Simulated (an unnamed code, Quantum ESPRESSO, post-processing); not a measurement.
# The work function of W(110), 5 layers, one monolayer of Mg on longbridge sites, level by level, part 5 of 6

Wanted: work functions and the surface dipole of W(110), 5 layers, one monolayer of Mg on longbridge sites at several levels, with their cost.

Quantum ESPRESSO 7.5; plane-wave DFT, PBE, GBRV ultrasoft pseudopotentials; geometry and cross-check by the unnamed code with PAW datasets.

So far. Step 9 (SCF with pw.x: vdW-DF-cx, GBRV ultrasoft): More iterations help only where the error still falls; otherwise the mixing, the start or the set-up has to change. Step 10 (Self-consistent run: revPBE, GBRV ultrasoft): More iterations help only where the error still falls; otherwise the mixing, the start or the set-up has to change.

## Step 11: SCF with pw.x: PW91, GBRV ultrasoft

Level of this step: plane-wave DFT, PW91, GBRV ultrasoft pseudopotentials made under PBE (Quantum ESPRESSO 7.5). input_dft overrides the functional of the files.

The input, gbrv-pw91.in:

```
&control
  prefix = 'gbrv-pw91'
  outdir = './out'
  pseudo_dir = './pseudo'
  calculation = 'scf'
  tprnfor = .true.
/
&system
  ibrav = 0
  nat = 6
  ntyp = 2
  ecutwfc = 40
  ecutrho = 200
  input_dft = 'pw91'
  occupations = 'smearing'
  smearing = 'mv'
  degauss = 0.02
  assume_isolated = 'esm'
  esm_bc = 'bc1'
/
&electrons
  conv_thr = 1e-07
  mixing_beta = 0.4
  electron_maxstep = 120
  mixing_mode = 'local-TF'
/
ATOMIC_SPECIES
  W   183.8400  w_pbe_v1.2.uspp.F.UPF
  Mg  24.3050  mg_pbe_v1.4.uspp.F.UPF
CELL_PARAMETERS angstrom
  2.23445742850000 -1.58000000000000 0.00000000000000
  2.23445742850000 1.58000000000000 0.00000000000000
  0.00000000000000 0.00000000000000 27.93782971420000
ATOMIC_POSITIONS crystal
  W   0.000000000000 0.000000000000 -0.204031882998
  W   0.500000000000 0.500000000000 -0.124052247798
  W   0.000000000000 0.000000000000 -0.044072612598
  W   0.500000000000 0.500000000000 0.037138648825
  W   -0.000000000000 -0.000000000000 0.117347555478
  Mg  0.500000000000 0.500000000000 0.204031882998
K_POINTS automatic
  10 10 1 0 0 0
```

On the command line:

```console
$ OMP_NUM_THREADS=1 mpirun -n 4 pw.x -nk 4 -in gbrv-pw91.in > gbrv-pw91.out
```

The program printed:

```text
[banner, memory and clock lines left out]
Program PWSCF v.7.5 starts
[citation notice left out]

[...]
Message from routine setup:
[...]
bravais-lattice index     =            0
     lattice parameter (alat)  =       5.1715  a.u.
     unit-cell volume          =    1331.2157 (a.u.)^3
     number of atoms/cell      =            6
     number of atomic types    =            2
     number of electrons       =        80.00
     number of Kohn-Sham states=           48
     kinetic-energy cutoff     =      40.0000  Ry
     charge density cutoff     =     200.0000  Ry
     scf convergence threshold =      1.0E-07
     mixing beta               =       0.4000
     number of iterations used =            8  local-TF  mixing
     Exchange-correlation= PW91
                           (   1   4   2   2   0   0   0)

     Effective Screening Medium Method
     Boundary Conditions: Vacuum-Slab-Vacuum
     total charge in unit cell        =   0.0000
     grid points for fit at edges     =        4

[...]
PseudoPot. # 1 for W  read from file:
     ./pseudo/w_pbe_v1.2.uspp.F.UPF
     Pseudo is Ultrasoft + core correction, Zval = 14.0
     Generated by new atomic code, or converted to UPF format
     Using radial grid of  923 points,  8 beta functions with:
                l(1) =   0
                l(2) =   0
                l(3) =   0
                l(4) =   1
                l(5) =   1
                l(6) =   2
                l(7) =   2
                l(8) =   3
     Q(r) pseudized with  6 coefficients,  rinner =    1.350   1.350   1.350
                                                       1.350   1.350   1.350
                                                       1.350

     PseudoPot. # 2 for Mg read from file:
     ./pseudo/mg_pbe_v1.4.uspp.F.UPF
     Pseudo is Ultrasoft, Zval = 10.0
     Generated by new atomic code, or converted to UPF format
     Using radial grid of  821 points,  7 beta functions with:
                l(1) =   0
                l(2) =   0
                l(3) =   0
                l(4) =   1
                l(5) =   1
                l(6) =   2
                l(7) =   2
     Q(r) pseudized with  8 coefficients,  rinner =    1.200   1.200   1.200
                                                       1.200   1.200

     atomic species   valence    mass     pseudopotential
     W                14.00   183.84000     W ( 1.00)
     Mg               10.00    24.30500     Mg( 1.00)

      4 Sym. Ops. (no inversion) found

[...]
number of k points=    31  Marzari-Vanderbilt smearing, width (Ry)=  0.0200
[...]
Dense  grid:    63671 G-vectors     FFT dimensions: (  24,  24, 240)

     Smooth grid:    45477 G-vectors     FFT dimensions: (  24,  24, 216)

     Initial potential from superposition of free atoms

     starting charge      79.1981, renormalised to      80.0000

     negative rho (up, down):  3.269E-01 0.000E+00
     Starting wfcs are   70 randomized atomic wfcs

     Self-consistent Calculation

     iteration #  1     ecut=    40.00 Ry     beta= 0.40
     Davidson diagonalization with overlap
     c_bands:  5 eigenvalues not converged
     c_bands:  1 eigenvalues not converged
     c_bands:  4 eigenvalues not converged
     c_bands:  5 eigenvalues not converged
     ethr =  1.00E-02,  avg # of iterations = 28.5

     negative rho (up, down):  6.123E-01 0.000E+00

     total energy              =    -822.87108715 Ry
     estimated scf accuracy    <    1305.05389732 Ry

     iteration #  2     ecut=    40.00 Ry     beta= 0.40
[...]
c_bands:  1 eigenvalues not converged
     c_bands:  1 eigenvalues not converged
     c_bands:  2 eigenvalues not converged
     c_bands:  1 eigenvalues not converged
     c_bands:  2 eigenvalues not converged
[...]
negative rho (up, down):  6.133E-01 0.000E+00

[...]
total energy              =    -648.35200626 Ry
     estimated scf accuracy    <    4730.79086266 Ry

     iteration #  3     ecut=    40.00 Ry     beta= 0.40
[...]
c_bands:  1 eigenvalues not converged
     c_bands:  1 eigenvalues not converged
     c_bands:  1 eigenvalues not converged
[...]
negative rho (up, down):  1.515E+00 0.000E+00

[...]
total energy              =   -1205.09291627 Ry
     estimated scf accuracy    <    2820.53850290 Ry

     iteration #  4     ecut=    40.00 Ry     beta= 0.40
[...]
c_bands:  4 eigenvalues not converged
     c_bands:  2 eigenvalues not converged
[...]
negative rho (up, down):  1.038E+00 0.000E+00

[...]
total energy              =   -1496.93614285 Ry
     estimated scf accuracy    <   18583.96842040 Ry

     iteration #  5     ecut=    40.00 Ry     beta= 0.40
[...]
c_bands:  1 eigenvalues not converged
     c_bands:  2 eigenvalues not converged
     c_bands:  3 eigenvalues not converged
[...]
negative rho (up, down):  1.804E+00 0.000E+00

[...]
total energy              =   -1020.85573889 Ry
     estimated scf accuracy    <   19573.02098331 Ry

     iteration #  6     ecut=    40.00 Ry     beta= 0.40
[...]
c_bands:  3 eigenvalues not converged
     c_bands:  3 eigenvalues not converged
     c_bands:  1 eigenvalues not converged
     c_bands:  3 eigenvalues not converged
     c_bands:  5 eigenvalues not converged
     c_bands:  4 eigenvalues not converged
[...]
negative rho (up, down):  1.000E+01 0.000E+00

[...]
total energy              =    -984.54562911 Ry
     estimated scf accuracy    <   10324.07936748 Ry

[...]
iteration # 89     ecut=    40.00 Ry     beta= 0.40
[...]
negative rho (up, down):  3.358E-01 0.000E+00

[...]
total energy              =    -921.73146489 Ry
     estimated scf accuracy    <       0.00000069 Ry

     iteration # 90     ecut=    40.00 Ry     beta= 0.40
[...]
negative rho (up, down):  3.358E-01 0.000E+00

[...]
total energy              =    -921.73144823 Ry
     estimated scf accuracy    <       0.00000018 Ry

     iteration # 91     ecut=    40.00 Ry     beta= 0.40
[...]
negative rho (up, down):  3.358E-01 0.000E+00

[...]
total energy              =    -921.73142388 Ry
     estimated scf accuracy    <       0.00000011 Ry

     iteration # 92     ecut=    40.00 Ry     beta= 0.40
[...]
negative rho (up, down):  3.358E-01 0.000E+00

[...]
End of self-consistent calculation

          k = 0.0000 0.0000 0.0000 (  5641 PWs)   bands (ev):

   -80.0598 -78.7516 -78.6862 -78.6319 -78.5150 -78.3837 -46.8312 -46.7953
   -46.7922 -43.4787 -43.2046 -42.8635 -42.6888 -42.5593 -42.5423 -42.4011
   -42.3819 -42.3470 -42.3214 -42.2970 -42.2222 -42.1253 -42.0528 -41.9764
   -13.7944 -12.8401 -11.7118 -10.9077 -10.6875  -9.6625  -7.9807  -7.4971
    -6.8412  -6.2453  -6.2366  -6.0009  -5.9417  -5.8696  -5.8027  -5.3528
    -5.0223  -4.2789  -4.0943  -2.8884  -2.7476  -2.6602  -2.5789  -2.2690

          k = 0.0612 0.0866 0.0000 (  5671 PWs)   bands (ev):

   -80.0589 -78.7432 -78.6790 -78.6270 -78.5092 -78.3776 -46.8301 -46.8032
   -46.7936 -43.4473 -43.1969 -42.9000 -42.7185 -42.6111 -42.5662 -42.4354
   -42.4092 -42.3736 -42.3602 -42.3383 -42.2632 -42.1731 -42.0953 -42.0174
   -13.4437 -12.5143 -11.4066 -10.5763 -10.3329  -9.4210  -7.9022  -7.4448
    -6.8093  -6.5142  -6.3489  -6.2109  -6.0430  -6.0013  -5.5693  -5.3368
    -5.1233  -4.6378  -4.0086  -3.1174  -3.0117  -2.6985  -2.6274  -2.4240

[...]
the Fermi energy is    -4.4969 ev

!    total energy              =    -921.73142712 Ry
     estimated scf accuracy    <          3.8E-09 Ry
     smearing contrib. (-TS)   =      -0.00080847 Ry
     internal energy E=F+TS    =    -921.73061864 Ry

     The total energy is F=E-TS. E is the sum of the following terms:
     one-electron contribution =   26065.97630563 Ry
     hartree contribution      =  -13065.71578469 Ry
     xc contribution           =    -223.93105987 Ry
     ewald contribution        =  -13698.06007971 Ry

     convergence has been achieved in  92 iterations

     negative rho (up, down):  3.358E-01 0.000E+00

     Forces acting on atoms (cartesian axes, Ry/au):

     atom    1 type  1   force =     0.00000000    0.00000000    0.01191754
     atom    2 type  1   force =     0.00000000    0.00000000   -0.02617504
     atom    3 type  1   force =     0.00000000    0.00000000    0.01270064
     atom    4 type  1   force =     0.00000000    0.00000000   -0.00025482
     atom    5 type  1   force =     0.00000000    0.00000000    0.00189077
     atom    6 type  2   force =     0.00000000    0.00000000   -0.00034233

     Total force =     0.031500     Total SCF correction =     0.000632

[...]
```

Numbers from this step:

| Property | Result |
| --- | --- |
| free energy | -12540.7949 eV |
| Fermi energy | -4.497 eV |
| vacuum line at the lower end of the cell, over the Fermi level | 4.942 eV |
| vacuum line at the upper end of the cell, over the Fermi level | 4.052 eV |

The potential energy, planar mean oscillates, so the rows of the table below give means over windows of 2.27 Å about each position, cut where the curve ends. Its maxima inside the range that stand out by 2 % of the span (Å: eV): -4.5: -2.85, -2.3: -2.97, -0.1: -2.55, 2.2: -2.67, 4.5: -0.143. Its minima: -5.7: -15.2, -3.5: -15.8, -1.3: -15.7, 1.1: -15.7, 3.3: -15.2, 5.7: -14.0.

Electrostatic potential energy of an electron; zero at the Fermi level. Table of potential energy, planar mean by z; means over each step:

z (Å), potential energy, planar mean (eV) and a bar from the least value:
```
   -12.84        4.9 ##############################
   -10.57        4.9 ##############################
    -8.30        4.5 #############################
    -6.03       -8.2 ###
    -3.76       -9.7 
    -1.49       -9.7 
     0.78       -9.5 
     3.05       -9.2 #
     5.32       -6.1 #######
     7.59        2.6 #########################
     9.86        4.0 ############################
    12.13        4.1 ############################
```

The vacuum levels are read from the outermost 0.7 Å of the cell on either side.

## Step 12: SCF with pw.x: no dipole correction

What happens without any correction? The same slab is run as a plain periodic cell.

Level of this step: plane-wave DFT, PBE, GBRV ultrasoft pseudopotentials (Quantum ESPRESSO 7.5).

The input, nodip.in:

```
&control
  prefix = 'nodip'
  outdir = './out'
  pseudo_dir = './pseudo'
  calculation = 'scf'
  tprnfor = .true.
/
&system
  ibrav = 0
  nat = 6
  ntyp = 2
  ecutwfc = 40
  ecutrho = 200
  occupations = 'smearing'
  smearing = 'mv'
  degauss = 0.02
/
&electrons
  conv_thr = 1e-07
  mixing_beta = 0.4
  electron_maxstep = 120
  mixing_mode = 'local-TF'
/
ATOMIC_SPECIES
  W   183.8400  w_pbe_v1.2.uspp.F.UPF
  Mg  24.3050  mg_pbe_v1.4.uspp.F.UPF
CELL_PARAMETERS angstrom
  2.23445742850000 -1.58000000000000 0.00000000000000
  2.23445742850000 1.58000000000000 0.00000000000000
  0.00000000000000 0.00000000000000 27.93782971420000
ATOMIC_POSITIONS crystal
  W   0.000000000000 0.000000000000 0.297088216400
  W   0.500000000000 0.500000000000 0.377067851600
  W   0.000000000000 0.000000000000 0.457047486800
  W   0.500000000000 0.500000000000 0.538258748223
  W   -0.000000000000 -0.000000000000 0.618467654876
  Mg  0.500000000000 0.500000000000 0.705151982396
K_POINTS automatic
  10 10 1 0 0 0
```

On the command line:

```console
$ OMP_NUM_THREADS=1 mpirun -n 4 pw.x -nk 4 -in nodip.in > nodip.out
```

The program printed:

```text
[banner, memory and clock lines left out]
Program PWSCF v.7.5 starts
[citation notice left out]

[...]
Message from routine setup:
[...]
bravais-lattice index     =            0
     lattice parameter (alat)  =       5.1715  a.u.
     unit-cell volume          =    1331.2157 (a.u.)^3
     number of atoms/cell      =            6
     number of atomic types    =            2
     number of electrons       =        80.00
     number of Kohn-Sham states=           48
     kinetic-energy cutoff     =      40.0000  Ry
     charge density cutoff     =     200.0000  Ry
     scf convergence threshold =      1.0E-07
     mixing beta               =       0.4000
     number of iterations used =            8  local-TF  mixing
     Exchange-correlation=  SLA  PW   PBX  PBC
                           (   1   4   3   4   0   0   0)

[...]
PseudoPot. # 1 for W  read from file:
     ./pseudo/w_pbe_v1.2.uspp.F.UPF
     Pseudo is Ultrasoft + core correction, Zval = 14.0
     Generated by new atomic code, or converted to UPF format
     Using radial grid of  923 points,  8 beta functions with:
                l(1) =   0
                l(2) =   0
                l(3) =   0
                l(4) =   1
                l(5) =   1
                l(6) =   2
                l(7) =   2
                l(8) =   3
     Q(r) pseudized with  6 coefficients,  rinner =    1.350   1.350   1.350
                                                       1.350   1.350   1.350
                                                       1.350

     PseudoPot. # 2 for Mg read from file:
     ./pseudo/mg_pbe_v1.4.uspp.F.UPF
     Pseudo is Ultrasoft, Zval = 10.0
     Generated by new atomic code, or converted to UPF format
     Using radial grid of  821 points,  7 beta functions with:
                l(1) =   0
                l(2) =   0
                l(3) =   0
                l(4) =   1
                l(5) =   1
                l(6) =   2
                l(7) =   2
     Q(r) pseudized with  8 coefficients,  rinner =    1.200   1.200   1.200
                                                       1.200   1.200

     atomic species   valence    mass     pseudopotential
     W                14.00   183.84000     W ( 1.00)
     Mg               10.00    24.30500     Mg( 1.00)

      4 Sym. Ops. (no inversion) found

[...]
number of k points=    31  Marzari-Vanderbilt smearing, width (Ry)=  0.0200
[...]
Dense  grid:    63671 G-vectors     FFT dimensions: (  24,  24, 240)

     Smooth grid:    45477 G-vectors     FFT dimensions: (  24,  24, 216)

     Initial potential from superposition of free atoms

     starting charge      79.1981, renormalised to      80.0000

     negative rho (up, down):  3.162E-01 0.000E+00
     Starting wfcs are   70 randomized atomic wfcs

     Self-consistent Calculation

     iteration #  1     ecut=    40.00 Ry     beta= 0.40
     Davidson diagonalization with overlap
     ethr =  1.00E-02,  avg # of iterations =  7.8

     negative rho (up, down):  3.598E-01 0.000E+00

     total energy              =    -919.41961417 Ry
     estimated scf accuracy    <     672.66905982 Ry

     iteration #  2     ecut=    40.00 Ry     beta= 0.40
[...]
negative rho (up, down):  4.263E-01 0.000E+00

[...]
total energy              =    -919.88618203 Ry
     estimated scf accuracy    <     107.56395928 Ry

     iteration #  3     ecut=    40.00 Ry     beta= 0.40
[...]
negative rho (up, down):  4.022E-01 0.000E+00

[...]
total energy              =    -920.79062985 Ry
     estimated scf accuracy    <       2.99701829 Ry

     iteration #  4     ecut=    40.00 Ry     beta= 0.40
[...]
negative rho (up, down):  3.659E-01 0.000E+00

[...]
total energy              =    -920.84386689 Ry
     estimated scf accuracy    <       0.53354526 Ry

     iteration #  5     ecut=    40.00 Ry     beta= 0.40
[...]
negative rho (up, down):  3.381E-01 0.000E+00

[...]
total energy              =    -920.82080037 Ry
     estimated scf accuracy    <       0.34129944 Ry

     iteration #  6     ecut=    40.00 Ry     beta= 0.40
[...]
negative rho (up, down):  3.358E-01 0.000E+00

[...]
total energy              =    -920.83438439 Ry
     estimated scf accuracy    <       0.85059489 Ry

[...]
iteration # 19     ecut=    40.00 Ry     beta= 0.40
[...]
negative rho (up, down):  3.278E-01 0.000E+00

[...]
total energy              =    -920.83586955 Ry
     estimated scf accuracy    <       0.00000128 Ry

     iteration # 20     ecut=    40.00 Ry     beta= 0.40
[...]
negative rho (up, down):  3.278E-01 0.000E+00

[...]
total energy              =    -920.83586973 Ry
     estimated scf accuracy    <       0.00000033 Ry

     iteration # 21     ecut=    40.00 Ry     beta= 0.40
[...]
negative rho (up, down):  3.278E-01 0.000E+00

[...]
total energy              =    -920.83586976 Ry
     estimated scf accuracy    <       0.00000013 Ry

     iteration # 22     ecut=    40.00 Ry     beta= 0.40
[...]
negative rho (up, down):  3.278E-01 0.000E+00

[...]
End of self-consistent calculation

          k = 0.0000 0.0000 0.0000 (  5641 PWs)   bands (ev):

   -67.8875 -66.7143 -66.6496 -66.5953 -66.4827 -66.3562 -34.6585 -34.6209
   -34.6187 -31.4373 -31.1667 -30.8287 -30.6474 -30.5192 -30.5075 -30.3609
   -30.3419 -30.3100 -30.2805 -30.2578 -30.1849 -30.0933 -30.0167 -29.9448
    -1.7762  -0.8194   0.3153   1.1262   1.3521   2.3874   4.0837   4.5675
     5.2261   5.8175   5.8241   6.0472   6.1315   6.1890   6.2692   6.7224
     7.0027   7.7946   7.9063   9.1801   9.3231   9.4126   9.4918   9.8198

          k = 0.0612 0.0866 0.0000 (  5671 PWs)   bands (ev):

   -67.8866 -66.7060 -66.6423 -66.5904 -66.4769 -66.3502 -34.6574 -34.6291
   -34.6198 -31.4059 -31.1587 -30.8642 -30.6774 -30.5749 -30.5267 -30.3957
   -30.3694 -30.3370 -30.3197 -30.2990 -30.2257 -30.1406 -30.0590 -29.9857
    -1.4259  -0.4940   0.6204   1.4571   1.7064   2.6278   4.1600   4.6174
     5.2554   5.5415   5.7034   5.8530   6.0218   6.0657   6.4990   6.7032
     6.9436   7.3822   8.0607   8.9505   9.0583   9.3720   9.4419   9.6409

[...]
the Fermi energy is     7.5564 ev

!    total energy              =    -920.83586976 Ry
     estimated scf accuracy    <          8.6E-09 Ry
     smearing contrib. (-TS)   =      -0.00078481 Ry
     internal energy E=F+TS    =    -920.83508495 Ry

     The total energy is F=E-TS. E is the sum of the following terms:
     one-electron contribution =   -8137.13322630 Ry
     hartree contribution      =    4071.10207475 Ry
     xc contribution           =    -223.01412955 Ry
     ewald contribution        =    3368.21019614 Ry

     convergence has been achieved in  22 iterations

     negative rho (up, down):  3.278E-01 0.000E+00

     Forces acting on atoms (cartesian axes, Ry/au):

     atom    1 type  1   force =     0.00000000    0.00000000    0.01219033
     atom    2 type  1   force =     0.00000000    0.00000000   -0.02612620
     atom    3 type  1   force =     0.00000000    0.00000000    0.01311801
     atom    4 type  1   force =     0.00000000    0.00000000   -0.00044513
     atom    5 type  1   force =     0.00000000    0.00000000    0.00183137
     atom    6 type  2   force =     0.00000000    0.00000000   -0.00056838

     Total force =     0.031735     Total SCF correction =     0.000310

[...]
```

## Step 13: Potential by pp.x

The input, nodip.pot.in:

```
&inputpp
  prefix = 'nodip'
  outdir = './out'
  filplot = 'nodip.pot.dat'
  plot_num = 11
/
```

On the command line:

```console
$ OMP_NUM_THREADS=1 mpirun -n 4 pp.x -in nodip.pot.in > nodip.pot.out
```

The potential energy, planar mean oscillates, so the rows of the table below give means over windows of 2.27 Å about each position, cut where the curve ends. Its maxima inside the range that stand out by 2 % of the span (Å: eV): 9.4: -2.81, 11.6: -2.98, 13.9: -2.63, 16.2: -2.62, 18.6: -0.106. Its minima: 8.3: -15.3, 10.5: -15.8, 12.8: -15.8, 15.0: -15.7, 17.2: -15.2, 19.7: -14.0.

Electrostatic potential energy of an electron; zero at the Fermi level. The potential energy, planar mean by z; means over each step:

| z (Å) | potential energy, planar mean (eV) |
| --- | --- |
| 1.14 | 4.56 |
| 3.41 | 4.72 |
| 5.68 | 4.49 |
| 7.95 | -8.16 |
| 10.22 | -9.70 |
| 12.49 | -9.70 |
| 14.76 | -9.53 |
| 17.03 | -9.24 |
| 19.30 | -6.09 |
| 21.57 | 2.49 |
| 23.84 | 4.19 |
| 26.11 | 4.35 |

The vacuum now slopes by 70 meV/Å: the images' field stands in it, and it also polarises the slab.

## Step 14: All levels side by side

All levels:

```
                                                                 level  upper face (eV)  lower face (eV)  dipole (e Å)  CPU time (s)
                                                  QE PBE GBRV, sawtooth            4.046            4.919       0.03406             -
                                        QE PW91 GBRV ultrasoft, ESM bc1            4.052            4.942             -             -
QE PBE GBRV, periodic uncorrected (sloping vacuum, so no single level)            4.287            4.655             -             -
              unnamed PBE PAW, sawtooth (time of the whole relaxation)            4.049            4.918       0.03392         157.1
```

The times are CPU seconds on a shared host.

[end of part 5 of 6]

[Logs are printed without paths, hosts, clocks, repeated set-up lines and the standing remarks that a program may print on its own settings, such as how far it seeks lower states.]

[Hosts, paths, dates, database ids (printed as entryN), source tags and the programs' standing remarks are cut or masked in the printed files.]

[Maps of the electrostatic potential energy from the unnamed code leave out the sawtooth potential of an applied field or a dipole correction, so their vacuum need not be flat; planar profiles and work functions include it.]
